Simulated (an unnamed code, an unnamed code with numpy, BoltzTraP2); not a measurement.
# KLiH2 (invented, alpha-NaFeO2 type): polar coupling, polarons and model mobilities

Wanted: Fröhlich constants, polaron energies and a first estimate of mobilities in KLiH2 (invented, alpha-NaFeO2 type). The cell was relaxed beforehand at this level; its volume lies 10.6 % under that of the starting entry.

Calculated with the unnamed code; DFT LDA, scalar-relativistic, plane waves, PAW.

## 1. Set-up

It takes space group R-3m (No. 166, trigonal). The conventional cell has a = 3.317 Å, b = 3.317 Å, c = 16.989 Å, α = 90.00°, β = 90.00°, γ = 120.00°. Nearest to Li lie 6 H at 2.20 Å. Nearest to K lie 6 H at 2.59 Å. H has 3 Li at 2.20 Å and 3 K at 2.59 Å nearest. Farther neighbours are not listed.

## 2. Tighter thresholds

The runs that follow take small differences, which need a base closer to rest than an ordinary relaxation gives.

input.yaml reads:

```yaml
crystal:
  lattice:
    - [1.6586943991, 0.9576474923, 5.6629301901]
    - [-1.6586943991, 0.9576474923, 5.6629301901]
    - [0.0, -1.9152954812, 5.6629301061]
  atoms:
    - { symbol: Li, position: [1.0, 0.0, 0.0] }
    - { symbol: K, position: [0.5, 0.5, 0.5] }
    - { symbol: H, position: [0.269650045, 0.269650045, 0.269650045] }
    - { symbol: H, position: [0.730349955, 0.730349955, 0.730349955] }
kpoints:
  mp_grid: { grid: [9, 9, 9] }
hamiltonian:
  xc: lda
scf:
  occupations: { method: fixed }
output:
  forces: true
  stress: true
  eigenvalues: true
relax:
  adjacent_minimum: "off"
  f_tol: 0.001
  max_steps: 60
  cell: { stress_tol: 0.01 }
```

On the command line:

```sh
dft run input.yaml --threads 2 --pin off --max-ram 5120MiB --backend cpu --events-out ev --progress --plain --runs-dir out
```

Numbers of over 12 decimals in the logs are rounded to 6 here.

Output:

```text
[...]
cell:  # Å, volume = 53.8670 Å³
    - [1.657256, 0.956817, 5.661773]
    - [-1.657256, 0.956817, 5.661773]
    - [0, -1.913635, 5.661773]
  atoms:
    - { symbol: Li, position: [1.0, 0.0, 0.0] }
    - { symbol: K, position: [0.5, 0.5, 0.500000] }
    - { symbol: H, position: [0.269703, 0.269703, 0.269703] }
    - { symbol: H, position: [0.730297, 0.730297, 0.730297] }
[key lines of the parts left out:]
SCF converged after 5 iterations
Free energy (F): -1730.008113 eV
Fermi energy:    2.244954 eV
P = ⅓ Tr σ = -0.0023 GPa (-0.023 kbar)
```

Run time: 2.1 s. Hardware: 2 threads of AMD EPYC 9R45, shared host; peak memory 0.42 GiB; 3.9 s of CPU time.

Little changed from the start: no atom moved by 0.005 Å and no cell edge by 0.1 %.

Numbers from this step:

- free energy: -1730.0081 eV
- pressure: -0.002315 GPa
- energy per atom: -432.5020 eV
- volume per atom: 13.47 Å³
- VBM k: 0.1111, 0.1111, -0.4444
- CBM k: 0, 0, 0
- gap on the ground-state mesh: 2.825 eV
- direct gap on the ground-state mesh: 3.074 eV

## 3. Curvature at the band edges

Central differences along 13 directions give the curvature at each extremum. Two step lengths are used, which the caption names.

input.yaml reads:

```yaml
crystal:
  lattice:
    - [1.6572564134, 0.9568172709, 5.6617733107]
    - [-1.6572564134, 0.9568172709, 5.6617733107]
    - [0.0, -1.9136350383, 5.6617732268]
  atoms:
    - { symbol: Li, position: [1.0, 0.0, 0.0] }
    - { symbol: K, position: [0.5, 0.5, 0.5] }
    - { symbol: H, position: [0.2697027782, 0.2697027782, 0.2697027782] }
    - { symbol: H, position: [0.7302972218, 0.7302972218, 0.7302972218] }
kpoints:
  mp_grid: { grid: [9, 9, 9] }
hamiltonian:
  xc: lda
scf:
  occupations: { method: gaussian, width: 0.01 }
  n_extra_bands: 10
output:
  eigenvalues: true
  eigenstates:
    kpoints:
      - [0.0, 0.0, 0.0]
      - [0.002110084, -0.002110084, 0.0]
      - [0.001218258, 0.001218258, -0.002436516]
      - [0.007208794, 0.007208794, 0.007208794]
      - [0.002353493, -0.000630617, -0.001722877]
      - [0.000630617, -0.002353493, 0.001722877]
      - [0.006589442, 0.003605332, 0.005097387]
      - [-0.003605332, -0.006589442, -0.005097387]
      [... 204 more points cut here ...]
checkpoint:
  read: start.run
  write: ck
  compress: false
  write_wavefunctions: false
  write_every: 100000
```

Output:

```text
[...]
Crystal: 4 atoms, lattice volume = 53.867 Å³
Basis set: ecut = 420 eV, 1051 PW (Γ), FFT grids on a1−a3, a2−a3, a3
Bands: 17, of which v1, the nominal top of the filled ones, is band 7 counted from 1 (6 counted from 0)
Symmetry: 12 space group operations
[...]
k-points: 85 of 729
[...]
--- Band table (eV; the first three rows and the last of 85) ---
  k-point 0: bands = [... 3 lower, -10.3408, -10.3408, -1.5043, 1.4779, 5.0695, 9.6686, 9.6686, 11.7314, ... 6 higher]
  k-point 1: bands = [... 3 lower, -10.4972, -10.3718, -1.3008, 1.5089, 5.4007, 8.9424, 9.9689, 11.4324, ... 6 higher]
  k-point 2: bands = [... 3 lower, -10.7437, -10.4491, -0.7576, 1.6167, 6.1666, 7.7940, 9.9769, 10.7721, ... 6 higher]
  k-point 84: bands = [... 3 lower, -10.4971, -10.3719, -0.5256, 0.2318, 6.7296, 8.9454, 9.9219, 10.0909, ... 6 higher]
[key lines of the parts left out:]
SCF converged after 3 iterations
Free energy (F): -1730.008113 eV
Fermi energy:    3.657260 eV
```

Elapsed: 1.4 s, on 2 threads; peak memory 0.4 GiB.

Numbers from this step:

```
gap                             : 2.791 eV
least direct gap at the extrema : 3.001 eV
```

Principal masses from central differences at 0.008 and 0.03 1/Å; none where several bands meet, where no mass tensor could be fitted or where the gap at the point is too small for a parabola. Band extrema:

| band | point | k1 | k2 | k3 | valleys in the zone | degeneracy | E - E_VBM (eV) | direct gap there (eV) | m1 (m_e) | m2 (m_e) | m3 (m_e) | DOS mass of one valley (m_e) | conductivity mass (m_e) | non-parabolicity (1/eV) |
| --- | --- | --- | --- | --- | --- | --- | --- | --- | --- | --- | --- | --- | --- | --- |
| conduction | Γ | 0 | 0 | 0 | 1 | 1 | 2.791 | 3.592 | 0.335 | 0.689 | 0.689 | 0.542 | 0.51 | - |
| conduction | F | 0 | -0.5 | -0.5 | 3 | 1 | 2.886 | 3.628 | - | - | - | - | - | - |
| conduction | (0.14,0.61,0.61) | 0.1394 | -0.3888 | -0.3888 | 6 | 1 | 2.888 | 3.387 | 0.367 | 0.688 | 5.21 | 1.1 | 0.686 | - |
| valence | L | 0 | 0 | -0.5 | 3 | 1 | 0 | 3.001 | 0.45 | 2.7 | 4.81 | 1.8 | 1.07 | - |

The refined gap is 2.791 eV, 33 meV under the value on the ground-state mesh, which misses an extremum.

## 4. Deformation potentials

Levels of different cells share no zero. Differences between bands need none; single edges are taken against a deep semicore band.

This step: DFT LDA, scalar-relativistic, plane waves, PAW (unnamed code with numpy post-processing).

Numbers from this step:

| Item | Value |
| --- | --- |
| modulus for uniform scaling (Voigt) | 22.9 GPa |
| conduction volume potential | 2.157 eV, from the deepest semicore band |
| valence volume potential | 1.934 eV, from the deepest semicore band |
| longitudinal constants | 29.9, 29.9, 62.1 GPa, along x, y and z of the run's Cartesian frame, ions relaxed |
| effective acoustic potentials | 3.85, 2.92 eV, electrons and holes, as the scattering model takes them: the volume part, with a shear part where a uniaxial potential or b and d were obtained; below cubic symmetry the r.m.s. over the strain directions that were run, each counted once |
| bulk modulus | 22.3 GPa |
| volume deformation potential of the gap | 0.223 eV, dE_gap/dlnV |
| pressure coefficient of the gap | -35.4 meV/GPa |

Central differences at +-0.005; hydro per unit volume strain; mean over a degenerate set; potential at the nuclei: smooth potential under a Gaussian of 0.2 Å, mean over atoms; neither reference gives absolute potentials. Deformation, by row:

| strain | band | point | kx (Å⁻¹) | ky (Å⁻¹) | kz (Å⁻¹) | dE/d(strain), from the electrostatic potential at the nuclei (eV) | the same from the deepest semicore band (eV) | lowest branch less the mean (eV) | highest branch less the mean (eV) |
| --- | --- | --- | --- | --- | --- | --- | --- | --- | --- |
| hydro | conduction | Γ | 0 | 0 | 0 | - | 2.157 | - | - |
| hydro | conduction | F | 0.948 | 0.547 | -0.37 | - | 2.901 | - | - |
| hydro | conduction | (0.14,0.61,0.61) | 0.894 | 0.516 | -0.504 | - | 2.952 | - | - |
| hydro | valence | L | 0 | 1.094 | -0.185 | - | 1.934 | - | - |
| xx | conduction | Γ | 0 | 0 | 0 | - | 4.46 | - | - |
| xx | conduction | F | 0.948 | 0.547 | -0.37 | - | 4.021 | - | - |
| xx | conduction | F | 0 | -1.094 | -0.37 | - | 2.818 | - | - |
| xx | conduction | (0.14,0.61,0.61) | 0.894 | 0.516 | -0.504 | - | 3.806 | - | - |
| xx | conduction | (0.14,0.61,0.61) | 0 | -1.033 | -0.504 | - | 3.381 | - | - |
| xx | valence | L | 0 | 1.094 | -0.185 | - | 7.036 | - | - |
| xx | valence | L | 0.948 | -0.547 | -0.185 | - | 0.083 | - | - |
| zz | conduction | Γ | 0 | 0 | 0 | - | -3.134 | - | - |
| zz | conduction | F | 0.948 | 0.547 | -0.37 | - | 1.019 | - | - |
| zz | conduction | (0.14,0.61,0.61) | 0.894 | 0.516 | -0.504 | - | 1.074 | - | - |
| zz | valence | L | 0 | 1.094 | -0.185 | - | 0.711 | - | - |

One per cent more volume, by uniform scaling, moves the gap of 2.79 eV by +2 meV.

## 5. Zone-centre phonons and dielectric response

The response to fields and displacements at Γ gives ε∞, the Born charges and the optical modes.

This step: DFT LDA, scalar-relativistic, plane waves, PAW (unnamed code).

input.yaml, the sections that differ from step 3:

```yaml
scf:
  occupations: { method: fixed }
output:
  eigenvalues: true
phonons:
  method: dfpt
  dielectric: true
  rigid_motions: translations
# crystal, kpoints, hamiltonian: as in step 3
# checkpoint: removed
```

Output:

```text
[...]
Crystal: 4 atoms, lattice volume = 53.867 Å³
Basis set: ecut = 420 eV, 1051 PW (Γ), exchange–correlation on 80×80×80 points (8 copies of the dense FFT grid, shifted against one another)
Bands: 11, of which v1, the nominal top of the filled ones, is band 7 counted from 1 (6 counted from 0)
[... 1 set-up line as in the run before ...]
k-points: 205 of 729 (irreducible under 2 space group operations, time reversal used)
[...]
optical modes at Γ + LO–TO along q̂ = [1.0000, 0.0000, 0.0000]:
      ω (cm⁻¹)  modes    IR ((D/Å)²/amu)
[...]
optical modes at Γ + LO–TO along q̂ = [0.0000, 1.0000, 0.0000]:
      ω (cm⁻¹)  modes    IR ((D/Å)²/amu)
[...]
optical modes at Γ + LO–TO along q̂ = [0.0000, 0.0000, 1.0000]:
      ω (cm⁻¹)  modes    IR ((D/Å)²/amu)
[...]
459.58      2            95.7385
        614.90      2             0.0000
        912.71      1             0.0000
        928.86      1            42.0716
[key lines of the parts left out:]
SCF converged after 8 iterations
Free energy (F): -1730.008113 eV
Fermi energy:    2.244954 eV
```

The job ended after 30 s (2 threads; peak memory 0.82 GiB).

This step gave:

```
VBM k       : 0.1111, -0.4444, 0.1111
point group : -3m
```

ε∞:

```
3.69 0.00 0.00
0.00 3.69 0.00
0.00 0.00 3.56
```

ε₀ (ions relaxed, fixed cell):

```
25.34  0.00  0.00
 0.00 25.34  0.00
 0.00  0.00  7.82
```

Born charge (rows field, columns displacement) (e), principal values of the symmetric part by kind of site:

| atom | atoms with these values | low | middle | high | mean |
| --- | --- | --- | --- | --- | --- |
| Li1 | 1 | 0.79 | 1.11 | 1.11 | 1.01 |
| K2 | 1 | 0.91 | 0.91 | 1.06 | 0.96 |
| H3 | 2 | -1.01 | -1.01 | -0.93 | -0.98 |

In full for Li1:

```
1.11 0.00 0.00
0.00 1.11 0.00
0.00 0.00 0.79
```

Transverse modes. Infrared lines, with heights relative to the strongest:

| position (cm⁻¹) | label | IR intensity ((D/A)^2/amu), degenerate modes summed, relative |
| --- | --- | --- |
| 107 | Eu | 7.7 |
| 347 | A2u | 0.2 |
| 460 | Eu | 100 |
| 615 | Eg | 0.0 |
| 629 | A2u | 44 |
| 913 | A1g | 0.0 |

No LO-TO term; unit eigenvectors of the mass-weighted matrix. The modes at Γ (shares of kinetic energy by element, %):

| mode | frequency (cm⁻¹) | symmetry | Li % | K % | H % |
| --- | --- | --- | --- | --- | --- |
| 1 | 0.0 | - | 14 | 81 | 4 |
| 2 | 0.0 | - | 14 | 81 | 4 |
| 3 | 0.0 | - | 14 | 81 | 4 |
| 4 | 107.0 | Eu | 85 | 14 | 0 |
| 5 | 107.0 | Eu | 85 | 14 | 0 |
| 6 | 347.4 | A2u | 78 | 18 | 5 |
| 7 | 459.6 | Eu | 0 | 4 | 96 |
| 8 | 459.6 | Eu | 0 | 4 | 96 |
| 9 | 614.9 | Eg | 0 | 0 | 100 |
| 10 | 614.9 | Eg | 0 | 0 | 100 |
| 11 | 628.6 | A2u | 8 | 1 | 91 |
| 12 | 912.7 | A1g | 0 | 0 | 100 |

Displacements in mode 4 (107.0 cm⁻¹), the largest set to 1:
```
Li1  0.00  1.00  0.00
K2   0.00 -0.17  0.00
H3   0.00 -0.09  0.00
H4   0.00 -0.09  0.00
```

Displacements in mode 9 (614.9 cm⁻¹), the largest set to 1:
```
Li1  0.00  0.00  0.00
K2   0.00  0.00  0.00
H3  -0.07  1.00  0.00
H4   0.07 -1.00  0.00
```

The ions raise the dielectric constant from 3.65 to 19.5, as means over the axes. At Γ itself the modes leave out the LO-TO term; with it the longitudinal polar modes lie above their transverse partners.

## 6. Polaron and mobility models

The masses and dielectric data now enter closed formulas: Feynman's polaron for polar coupling, and, with the potentials and the stiffness, relaxation times for acoustic, polar and impurity scattering.

This step: DFT LDA, scalar-relativistic, plane waves, PAW (unnamed code with numpy post-processing).

This step gave:

```yaml
electron_hydrogenic_level: 18.2 meV, effective-mass donor or acceptor, conductivity mass and static constant
electron_bohr_radius: 20.2 Å
hole_hydrogenic_level: 38.3 meV, effective-mass donor or acceptor, conductivity mass and static constant
hole_bohr_radius: 9.64 Å
wannier_exciton_binding: 353, 12.4 meV, with eps_inf and with eps_static
```

Parabolic valleys; elastic rates added, polar scattering with in-scattering (Rode's ladder). Electrons at 300 K, model:

| n = N_ionised (cm^-3) | mobility (cm²/Vs) | \|S\| (uV/K) | conductivity (S/cm) | power factor (uW/cm K²) |
| --- | --- | --- | --- | --- |
| 1.00e15 | 242 | 973 | 0.0389 | 0.0368 |
| 1.00e16 | 241 | 775 | 0.386 | 0.232 |
| 1.00e17 | 231 | 579 | 3.7 | 1.24 |
| 1.00e18 | 196 | 389 | 31.4 | 4.74 |
| 1.00e19 | 130 | 199 | 208 | 8.29 |
| 1.00e20 | 66 | 55 | 1060 | 3.21 |

Isotropic Froehlich model, one effective LO mode; binding, v, w, mass and radius near 0 K, while the mobility takes v and w at 300 K. Polarons, by row:

| carrier | Froehlich alpha | alpha hw (meV) | Feynman binding energy (meV) | v | w | model mass v²/w² (band masses) | radius (Å) | Hellwarth mobility at 300 K (cm²/Vs) |
| --- | --- | --- | --- | --- | --- | --- | --- | --- |
| electron | 1.87 | 196 | 202 | 3.18 | 2.69 | 1.4 | 14.9 | 69.2 |
| hole | 3.41 | 357 | 378 | 3.47 | 2.43 | 2.05 | 5.83 | 12 |

300 K, model. The mobility, electron, mobility by carriers:

| carriers (cm^-3) | mobility, electron, mobility (cm²/Vs) |
| --- | --- |
| 1.0e15 | 242 |
| 1.0e16 | 241 |
| 1.0e17 | 231 |
| 1.0e18 | 196 |
| 1.0e19 | 130 |
| 1.0e20 | 66 |

Models at n = N_ionised = 1e16 cm^-3; no intervalley or optical deformation scattering. The electron mobility by temperature; values in cm²/Vs:

| temperature (K) | Hellwarth polaron | acoustic | polar optical | impurity | total |
| --- | --- | --- | --- | --- | --- |
| 100 | 87700 | 4270 | 1.2e6 | 28500 | 2980 |
| 150 | 2210 | 2330 | 22300 | 46400 | 1770 |
| 200 | 375 | 1510 | 2980 | 66100 | 904 |
| 300 | 69.2 | 822 | 369 | 1.1e5 | 241 |
| 400 | 31.1 | 534 | 120 | 1.6e5 | 94.8 |
| 500 | 19.6 | 382 | 59 | 2.1e5 | 49.9 |
| 700 | 11.8 | 231 | 25.4 | 3.3e5 | 22.6 |

Models at n = N_ionised = 1e16 cm^-3; no intervalley or optical deformation scattering. Hole mobility, Hellwarth polaron against temperature:

| temperature (K) | hole mobility, Hellwarth polaron (cm²/Vs) |
| --- | --- |
| 100 | 15300 |
| 150 | 384 |
| 200 | 65.2 |
| 300 | 12 |
| 400 | 5.35 |
| 500 | 3.37 |
| 700 | 2.06 |

Formulas: α = (e²/4πε₀ħ)(1/ε∞ − 1/ε₀)√(m/2ħω) with the density-of-states mass of one valley; Feynman's variational v and w at temperature (Ōsaka), with Hellwarth's mobility on the conductivity mass; acoustic rate ∝ D² kT g(E)/C; Brooks–Herring impurities; elastic rates added at each energy, and the polar term solved with its in-scattering on Rode's ladder of energies E ± ħω; hydrogenic level 13.6 eV · m/ε₀² on the conductivity mass. The relaxation-time rows were computed again from the same inputs, since a first pass had left out the in-scattering and read low.

The models took:

| Item | Value |
| --- | --- |
| masses from | DFT LDA, scalar-relativistic, plane waves, PAW  |
| coupling from | DFT LDA, scalar-relativistic, plane waves, PAW  |
| ε∞ | 3.647  |
| ε static | 19.5  |
| LO energy | 104.8 meV, effective (Hellwarth-Biaggio B) |
| longitudinal modulus | 40.6 GPa |
| potential reference | deepest semicore band  |
| electron DOS mass | 0.542 m_e, one valley and band |
| electron conductivity mass | 0.51 m_e |
| electron valleys or bands | 1  |
| electron deformation potential | 3.85 eV (0.5 at least) |
| hole DOS mass | 1.8 m_e, one valley and band |
| hole conductivity mass | 1.07 m_e |
| hole valleys or bands | 3  |

## 7. What came out

| Quantity | Value |
| --- | --- |
| electron polaron | α = 1.87, binding 202 meV, Hellwarth mobility (polar modes) 69.2 cm²/Vs at 300 K |
| hole polaron | α = 3.41, binding 378 meV, Hellwarth mobility (polar modes) 12 cm²/Vs at 300 K |
| electron mobility, model, 300 K, 1e17 cm⁻³ | 231 cm²/Vs |
| electron hydrogenic level | 18.2 meV, effective-mass donor or acceptor, conductivity mass and static constant |
| electron bohr radius | 20.2 Å |
| hole hydrogenic level | 38.3 meV, effective-mass donor or acceptor, conductivity mass and static constant |
| hole bohr radius | 9.64 Å |
| Wannier exciton binding | 353, 12.4 meV, with eps_inf and with eps_static |

In words: The relaxation-time mobilities include in-scattering, computed again from the inputs after a first pass without it. Both carriers couple with intermediate strength, and form large polarons of raised mass. No relaxation-time mobility is given for the hole: its polar coupling is too strong for a scattering picture. The continuum model cannot tell whether a carrier traps itself on a few atoms, as holes do in many halides and oxides. Two models stand side by side: the polaron model dresses the carrier and counts polar modes alone, while the relaxation-time model keeps the bare mass and adds acoustic and impurity scattering, so their mobilities need not agree. Hellwarth's formula also reads low where kT is well under the phonon energy, by about 3kT/2ħω. For electrons at 300 K and 1e16 cm⁻³ the polar optical scattering limits the model's mobility. The pressure coefficient in the table follows from the strain along each axis, since pressure strains this cell unevenly. The masses differ strongly by direction, which one averaged mobility hides. These are closed-form models on parabolic, isotropic bands, good for trends. They leave out intervalley, optical deformation and piezoelectric scattering, so where polar coupling is weak the mobilities can be several times too high, for holes up to ten times. Semilocal functionals usually give gaps that are too small, and light masses that are too light along with them. The structure was built on a prototype and is not known to exist; its stability against other structures was not tested. Below cubic symmetry pressure strains the axes unequally, so the pressure coefficient is built from the potentials along the axes and differs from −a/B.

[Launcher and loader lines and one remark on files are left out of these logs.]

[Logs are printed without paths, hosts, clocks, repeated set-up lines and the standing remarks that a program may print on its own settings, such as how far it seeks lower states.]

[Hosts, paths, dates, database ids (printed as entryN), source tags and the programs' standing remarks are cut or masked in the printed files.]
